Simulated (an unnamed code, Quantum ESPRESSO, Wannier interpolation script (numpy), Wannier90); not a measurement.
# Do two codes agree on the Hall response of 1T MoFI monolayer?, part 2 of 3

The same cell of 1T MoFI monolayer goes through two programs. Which numbers are robust?

unnamed code, and Quantum ESPRESSO with Wannier90; PBE with U = 1 eV on Mo, plane waves, spinors with spin–orbit coupling; Wannier interpolation.

So far. Step 5 (Topological invariants): A finite Chern number means a quantised Hall conductance where the Fermi energy lies in the gap. But these bands overlap the next ones in energy by 0.26 eV, so the system conducts: the index belongs to the lowest 28 bands, and no quantised response follows. Step 6 (Wannier functions): The run wrote the overlaps, projections and energies for the next step.

## (7) Interpolation on dense meshes

Level of this step: Wannier interpolation of PBE+U plane-wave DFT on spinors with spin-orbit coupling, norm-conserving fully relativistic potentials; rigid bands, intrinsic parts; majority spin along the axis (Wannier interpolation script (numpy)).

Now the model is summed over the zone. Several meshes show the convergence; the finer ones use the symmetry of the state to skip equivalent points.

A script picks the subspace from the projections, lowers the spread by a short descent, and takes spin and orbital operators from the orthonormalised projections. Pairs of states closer than 0.02 eV are damped in the spin and orbital sums (the key broadening serves the optics alone). Meshes are rounded to multiples of the Wannier mesh, and the results are averaged over the point group, which imposes its zeros and equalities. The tops of the windows are set anew from the energies on the Wannier mesh. The cell holds 16.0 Å along the normal, vacuum included. Logs give S/cm of that cell; tables and results give the sheet's conductance, and components with a current or field along the normal have no meaning. The axis is that of the majority spin, which the programs print as a positive magnetization.

Contents of berry.in:

```
seed = w
model = projections
fermi_energy = 1.12118
temperature = 300
threads = 4
electrons = 20
moments = 0.000 -0.000 1.412  0.000 -0.000 0.135  0.000 -0.000 0.013
meshes = 52 52 1  108 108 1  164 164 1
reduce_mesh = true
outer_window = -23.54 11.00
frozen_window = -23.54 3.11
subspace_iterations = 15
spread_steps = 150
start = atomic
broadening = 0.1
plane = -0.5 -0.5 -0.0  1 0 0  0 1 0
plane_points = 61
node_window = 0.2
node_mesh = 14
tight_binding_limit = true
bands_file = bands.tsv
path = 0 0 0  0.5 0 0  0.33333333 0.33333333 -0  0 0 0
check_window = 1.5
```

Run with:

```sh
python berry.py berry.in
```

The program printed:

```text
Wannier interpolation of Berry-phase quantities

 bands 59, functions 28, k-points 16 (4 4 1), neighbours 8
 states in the outer window: 46 to 50; frozen: 25 to 27
 subspace: Omega_I = 31.2734 A^2 after 15 iterations; least singular value of the projections 3.89e-01; spread descent 150 steps; share on the trial orbitals 0.9781
 total spread 36.3693 A^2
   n      centre (A)                     spread (A^2)
   1    0.0000   -0.0006    9.2380     2.7049
   2    0.0000   -0.0020    9.3176     3.2113
   3    0.0003   -0.0275    8.0755     1.4003
   4   -0.0001   -0.0609    8.0243     1.6845
   5    0.0003    0.0441    8.1268     1.4350
   6   -0.0003    0.0475    8.1154     1.4126
[...]
sums are averaged over 6 operations of the point group (3 with time reversal)
 Fermi level of the model for 20 electrons at 300 K: 1.0767 eV (-44 meV from the typed one)

 bands on the path within 1.5 eV of the Fermi level: miss against the run's own, r.m.s. 24.5 meV, largest 143 meV (623 levels)
 model ready after 3 s

 anomalous Hall conductivity at the Fermi level (S/cm)
   mesh            T = 0: yz          zx          xy    |  T: yz          zx          xy       seconds   points summed
   52   52    1          0.0         0.0      -133.8  |         0.0         0.0      -134.0       1.0      2704
  108  108    1          0.0         0.0      -137.8  |         0.0         0.0      -134.5       0.8      2176
  164  164    1          0.0         0.0      -137.3  |         0.0         0.0      -134.2       1.8      4816
 mesh 52 52 1: spin Hall z:xy x:yz y:zx     -66.5      -1.4      -2.9; orbital     235.3     -83.0    -185.3; Nernst   0.000   0.000  -0.335
 mesh 108 108 1: spin Hall z:xy x:yz y:zx     -66.6      -1.4      -2.9; orbital     237.6     -83.0    -197.3; Nernst   0.000   0.000  -0.374
 mesh 164 164 1: spin Hall z:xy x:yz y:zx     -66.4      -1.4      -2.9; orbital     237.9     -83.0    -197.0; Nernst   0.000   0.000  -0.373
 without the off-diagonal position elements, mesh 108 108 1, at T:         0.0         0.0      -137.8
 largest part removed by the averaging on the shifted mesh 52 52 1 (noise of model and mesh): ahc 0, shc 2, ohc 17

 at the Fermi level, T = 300 K: states below 20.000, density of states 0.842 /eV a cell
 anomalous Nernst conductivity yz zx xy (A/(m K)):     0.000     0.000    -0.373
 plasma energies xx yy zz (eV):    0.885    0.885    0.000
 spin moment of the model (muB):    0.000    0.000    2.011
 orbital moment about the atoms (muB):   0.0000   0.0000   0.0691
 spin Hall conductivity ((hbar/e) S/cm); rows current, columns field
   x         7.7        0.0        0.0
             0.0       -7.7       -1.4
             0.0        2.9        0.0
   y         0.0       -7.7        1.4
            -7.7        0.0        0.0
            -2.9        0.0        0.0
   z         0.0      -66.4        0.0
            66.4        0.0        0.0
             0.0        0.0        0.0
 orbital (atom-centred) Hall conductivity ((hbar/e) S/cm); rows current, columns field
   x       171.6        0.0        0.0
             0.0     -171.6      -83.0
             0.0      197.0        0.0
   y         0.0     -171.6       83.0
          -171.6        0.0        0.0
          -197.0        0.0        0.0
   z         0.0      237.9        0.0
          -237.9        0.0        0.0
             0.0        0.0        0.0
 Berry curvature dipole D_ab:   0.0000  -0.0009   0.0000   0.0009   0.0000   0.0000   0.0000   0.0000   0.0000

[...]
curvature map on 61 x 61 points: largest |Omega| x y z (A^2)        1.4        1.5       49.9

 touching points of neighbouring bands within 0.2 eV: 0 found (0 s; the search isn't exhaustive)
    k (fractional)              lower band  E-EF (eV)  Chern number

 done after 9 s
```

It took 9.1 s on 4 threads of Arm Neoverse V2, shared host; peak memory 0.12 GiB.

Counting electrons on the dense mesh moves the Fermi energy by -44 meV from the typed one; the mesh and smearing of the self-consistent run and the miss of the model all enter. All sums of the script use the moved value.

The model follows the run's bands within 1.5 eV of the Fermi energy to 25 meV r.m.s. and 143 meV at worst, inside the 50 and 400 meV that were set as limits.

On the meshes from coarse to fine the Hall conductance at 300 K reads -0.552, -0.554 and -0.553 e²/h. The last step changes it by under 1 %, so at the Fermi energy the sum has settled for this model.

On the meshes from coarse to fine the spin Hall component z:xy at 300 K reads -0.274, -0.274 and -0.274 (hbar/e) e²/h. The last step changes it by under 1 %, so at the Fermi energy the sum has settled for this model.

T = 300 K, mesh [164, 164, 1]. Anomalous Hall conductivity, xy against shift of the Fermi energy, zero at the neutral filling:

| shift of the Fermi energy (eV) | anomalous Hall conductivity, xy (e²/h) |
| --- | --- |
| -1.50 | 0.348 |
| -1.40 | 0.368 |
| -1.35 | 0.385 |
| -1.25 | 0.547 |
| -1.20 | 0.705 |
| -1.10 | 0.76 |
| -1.00 | 0.18 |
| -0.95 | 0.028 |
| -0.85 | 0.009 |
| -0.75 | -0.002 |
| -0.70 | -0.005 |
| -0.60 | -0.011 |
| -0.55 | -0.013 |
| -0.45 | -0.016 |
| -0.35 | -0.05 |
| -0.30 | -0.156 |
| -0.20 | -0.512 |
| -0.10 | -0.669 |
| -0.05 | -0.646 |
| 0.00 | -0.553 |
| 0.05 | -0.438 |
| 0.10 | -0.335 |
| 0.20 | -0.222 |
| 0.30 | -0.27 |
| 0.35 | -0.4 |
| 0.45 | -0.987 |
| 0.55 | -1.46 |
| 0.60 | -1.26 |
| 0.70 | -0.663 |
| 0.75 | -0.732 |
| 0.85 | -0.292 |
| 0.95 | 0.335 |
| 1.00 | -0.25 |
| 1.10 | -0.873 |
| 1.20 | -1.20 |
| 1.25 | -0.995 |
| 1.35 | -0.703 |
| 1.40 | -0.884 |
| 1.50 | 0.133 |

T = 300 K, mesh [164, 164, 1]. Spin Hall conductivity, z:xy against shift of the Fermi energy, zero at the neutral filling:

shift of the Fermi energy (eV), spin Hall conductivity, z:xy ((hbar/e) e²/h) and a bar from the least value:
```
    -1.50     -0.150 ###################
    -1.35     -0.179 ##################
    -1.20     -0.334 ##############
    -1.05     -0.247 ################
    -0.95     -0.013 #######################
    -0.80     -0.004 #######################
    -0.65     -0.003 #######################
    -0.50     -0.006 #######################
    -0.35     -0.025 ######################
    -0.20     -0.246 ################
    -0.05     -0.318 ##############
     0.00     -0.274 ###############
     0.05     -0.217 #################
     0.20     -0.099 ####################
     0.35     -0.161 ###################
     0.50     -0.461 ##########
     0.65     -0.638 #####
     0.80     -0.366 #############
     0.95     -0.819 
     1.05     -0.706 ###
     1.20      0.101 ##########################
     1.35      0.115 ##########################
     1.50      0.243 ##############################
```

## (8) Self-consistent run, Quantum ESPRESSO

The second program starts from the same cell and the same pattern of moments (typed as fractions of the valence charge, somewhat larger).

Starting order: parallel moments, majority spin along (0.00, 0.00, 1.00).

Contents of scf.in:

```
&control
  calculation = 'scf', prefix = 'w', outdir = './tmp', pseudo_dir = './pseudo'
/
&system
  ibrav = 0, nat = 3, ntyp = 3
  ecutwfc = 71
  occupations = 'smearing', smearing = 'fd', degauss = 0.003675
  nbnd = 39
  noncolin = .true., lspinorb = .true.
  starting_magnetization(1) = 0.214, angle1(1) = 0.0000, angle2(1) = 0.0000
/
&electrons
  conv_thr = 1e-09, mixing_beta = 0.4, mixing_mode = 'plain', electron_maxstep = 100
/
CELL_PARAMETERS angstrom
 3.68637253 0.00000000 0.00000000
 -1.84318626 3.19249225 -0.00000000
 0.00000000 -0.00000000 15.96000000
ATOMIC_SPECIES
 Mo 1.0 Mo.upf
 F 1.0 F.upf
 I 1.0 I.upf
ATOMIC_POSITIONS crystal
 Mo -0.00000000 -0.00000000 0.51418075
 F 0.33333333 0.66666667 0.57788965
 I 0.66666667 0.33333333 0.40792960
K_POINTS automatic
 7 7 1 0 0 0
HUBBARD ortho-atomic
 U Mo-4d 1.0
```

Run with:

```sh
OMP_NUM_THREADS=1 mpirun -n 4 pw.x -nk 4 -in scf.in > scf.out
```

The program printed:

```text
[excerpt: banner, timings and solver notes left out]
Program PWSCF v.7.5 starts
     bravais-lattice index     =            0
     lattice parameter (alat)  =       6.9662  a.u.
     unit-cell volume          =    1267.5309 (a.u.)^3
     number of atoms/cell      =            3
     number of atomic types    =            3
     number of electrons       =        28.00
     number of Kohn-Sham states=           39
[...]
Note: The following floating-point exceptions are signalling: IEEE_UNDERFLOW_FLAG
Note: The following floating-point exceptions are signalling: IEEE_UNDERFLOW_FLAG
Note: The following floating-point exceptions are signalling: IEEE_UNDERFLOW_FLAG
Note: The following floating-point exceptions are signalling: IEEE_UNDERFLOW_FLAG
Note: The following floating-point exceptions are signalling: IEEE_UNDERFLOW_FLAG
Note: The following floating-point exceptions are signalling: IEEE_UNDERFLOW_FLAG
[key lines of the parts left out:]
total magnetization       =     0.00    -0.00     2.01 Bohr mag/cell
!    total energy              =    -215.58317502 Ry
the Fermi energy is     1.1329 ev
convergence has been achieved in  21 iterations
```

Read from the output:

```
Fermi energy           : 1.133 eV
magnetization          : 0, 0, 2.01 μB
absolute magnetization : 2.08 μB
```

The run ends ferromagnetic, in the typed pattern.

## (9) Non-self-consistent run

This interface needs every point of a uniform mesh, without symmetry, and many empty states for the outer window.

Contents of nscf.in:

```
&control
  calculation = 'nscf', prefix = 'w', outdir = './tmp', pseudo_dir = './pseudo', verbosity = 'low'
/
&system
  ibrav = 0, nat = 3, ntyp = 3
  ecutwfc = 71
  occupations = 'smearing', smearing = 'fd', degauss = 0.003675
  nbnd = 102
  noncolin = .true., lspinorb = .true.
  starting_magnetization(1) = 0.214, angle1(1) = 0.0000, angle2(1) = 0.0000
  nosym = .true., noinv = .true.
/
&electrons
  conv_thr = 1e-09, mixing_beta = 0.4, mixing_mode = 'plain', electron_maxstep = 100, diago_full_acc = .true.
/
CELL_PARAMETERS angstrom
 3.68637253 0.00000000 0.00000000
 -1.84318626 3.19249225 -0.00000000
 0.00000000 -0.00000000 15.96000000
ATOMIC_SPECIES
 Mo 1.0 Mo.upf
 F 1.0 F.upf
 I 1.0 I.upf
ATOMIC_POSITIONS crystal
 Mo -0.00000000 -0.00000000 0.51418075
 F 0.33333333 0.66666667 0.57788965
 I 0.66666667 0.33333333 0.40792960
K_POINTS crystal
16
 0.0000000000 0.0000000000 0.0000000000 0.06250000
 0.0000000000 0.2500000000 0.0000000000 0.06250000
 0.0000000000 0.5000000000 0.0000000000 0.06250000
 ... (the rest of the uniform mesh)
HUBBARD ortho-atomic
 U Mo-4d 1.0
```

Run with:

```sh
OMP_NUM_THREADS=1 mpirun -n 4 pw.x -nk 4 -in nscf.in > nscf.out
```

The program printed:

```text
[excerpt: banner, timings and solver notes left out]
[banner, memory and clock lines left out]
     bravais-lattice index     =            0
     lattice parameter (alat)  =       6.9662  a.u.
     unit-cell volume          =    1267.5309 (a.u.)^3
     number of atoms/cell      =            3
     number of atomic types    =            3
     number of electrons       =        28.00
     number of Kohn-Sham states=          102
     kinetic-energy cutoff     =      71.0000  Ry
     charge density cutoff     =     284.0000  Ry
[...]
Hubbard U routines
Note: The following floating-point exceptions are signalling: IEEE_UNDERFLOW_FLAG
Note: The following floating-point exceptions are signalling: IEEE_UNDERFLOW_FLAG
Note: The following floating-point exceptions are signalling: IEEE_UNDERFLOW_FLAG
Note: The following floating-point exceptions are signalling: IEEE_UNDERFLOW_FLAG
Note: The following floating-point exceptions are signalling: IEEE_UNDERFLOW_FLAG
Note: The following floating-point exceptions are signalling: IEEE_UNDERFLOW_FLAG
Note: The following floating-point exceptions are signalling: IEEE_UNDERFLOW_FLAG
[key lines of the parts left out:]
the Fermi energy is     1.1527 ev
```

## (10) Overlaps, projections and spin matrices

Overlaps between neighbouring points give spreads and the position operator; the spin matrices serve the spin current.

Contents of pw2wan.in:

```
&inputpp
  outdir = './tmp', prefix = 'w', seedname = 'w'
  write_mmn = .true., write_amn = .true., write_spn = .true., spn_formatted = .true.
/
```

Run with:

```sh
OMP_NUM_THREADS=1 mpirun -n 4 pw2wannier90.x -in pw2wan.in > pw2wannier90.out
```

The program printed:

```text
[excerpt: banner, timings and solver notes left out]
[banner, memory and clock lines left out]
     Reading nscf_save data
     ./tmp/w.save/
     IMPORTANT: XC functional enforced from input :
     Exchange-correlation= PBE
                           (   1   4   3   4   0   0   0)
     Any further DFT definition will be discarded
     Please, verify this is what you really want
     Reading collected, re-writing distributed wavefunctions
      Spin CASE ( non-collinear )
  Wannier mode is: standalone
  -----------------
  *** Reading nnkp
  -----------------
[...]
0.000000   -0.000000    2.226121  2  1  1    1.000000
[... cut ...]
  *** Compute  A projections
  Number of local k points =       16
  AMN calculated
  ---------------
  *** Compute  M
  ---------------
  Number of local k points =       16
  MMN calculated
  ------------------
  *** Compute  Spin
  ------------------
  Number of local k points =       16
  SPIN calculated
  *** Orbital terms are not computed
  *** SHC terms are not computed
  ----------------
  *** Write bands
  ----------------
  *** Plot info is not printed
  *** Parity info is not printed
  ------------
  *** Stop pp
  ------------
     Internal routines:
     Internal routines:
```

## (11) Wannier90

The subspace is chosen for smoothness across the zone with the frozen states kept; with no localisation steps the functions are the projections of the trial orbitals on that subspace.

Contents of w.win:

```
num_wann = 28
num_bands = 94
exclude_bands = 1-8
dis_win_max = 19.46
dis_froz_max = 3.12
dis_num_iter = 40
dis_conv_tol = 1e-7
dis_mix_ratio = 0.8
num_iter = 0
conv_tol = 1e-6
conv_window = 4
num_print_cycles = 50
guiding_centres = true
spinors = true
spn_formatted = true
write_u_matrices = true
begin projections
f=-0.000000,-0.000000,0.514181:s;d
f=0.333333,0.666667,0.577890:s;p
f=0.666667,0.333333,0.407930:s;p
end projections
begin unit_cell_cart
ang
 3.68637253 0.00000000 0.00000000
 -1.84318626 3.19249225 -0.00000000
 0.00000000 -0.00000000 15.96000000
end unit_cell_cart
begin atoms_frac
Mo -0.00000000 -0.00000000 0.51418075
F 0.33333333 0.66666667 0.57788965
I 0.66666667 0.33333333 0.40792960
end atoms_frac
mp_grid = 4 4 1
begin kpoints
 0.0000000000 0.0000000000 0.0000000000
 0.0000000000 0.2500000000 0.0000000000
 0.0000000000 0.5000000000 0.0000000000
 ... (the rest of the uniform mesh)
end kpoints
```

Run with:

```sh
OMP_NUM_THREADS=1 mpirun -n 4 wannier90.x w > wannier90.out
```

The program printed:

```text
[excerpt: banners, tables of k-points and intermediate centres left out]
                                    SYSTEM
                                    ------
                              Lattice Vectors (Ang)
                    a_1     3.686373   0.000000   0.000000
                    a_2    -1.843186   3.192492  -0.000000
                    a_3     0.000000  -0.000000  15.960000
                   Unit Cell Volume:     187.82870  (Ang^3)
                        Reciprocal-Space Vectors (Ang^-1)
                    b_1     1.704436   0.984056   0.000000
[...]
 All done: wannier90 exiting
```

Wannier90's subspace iteration was stopped at its cap, which is common practice; the check of the interpolation is the first test of the model.

This step gave:

```yaml
gauge_invariant_spread: 29.35 Å²
diagonal_spread: 0.07573 Å²
off_diagonal_spread: 10.58 Å²
total_spread: 40.00 Å²
```

Interpolated by postw90 (geninterp) along a path through the zone, the model misses the run's bands near the Fermi energy by 27 meV r.m.s. (162 meV at most).

[end of part 2 of 3]

[Logs and program files are shortened in this print: banners, set-up blocks, solver, clock and traceback lines can be left out without a mark of their own.]

[Logs are printed without paths, hosts, clocks, repeated set-up lines and the standing remarks that a program may print on its own settings, such as how far it seeks lower states.]

[Hosts, paths, dates, database ids (printed as entryN), source tags and the programs' standing remarks are cut or masked in the printed files.]

[Where a cell is said to come from a database of computed structures, the database is the Materials Project.]

[Lattice constants of own cells that a recipe calls measured were typed without a cited source.]
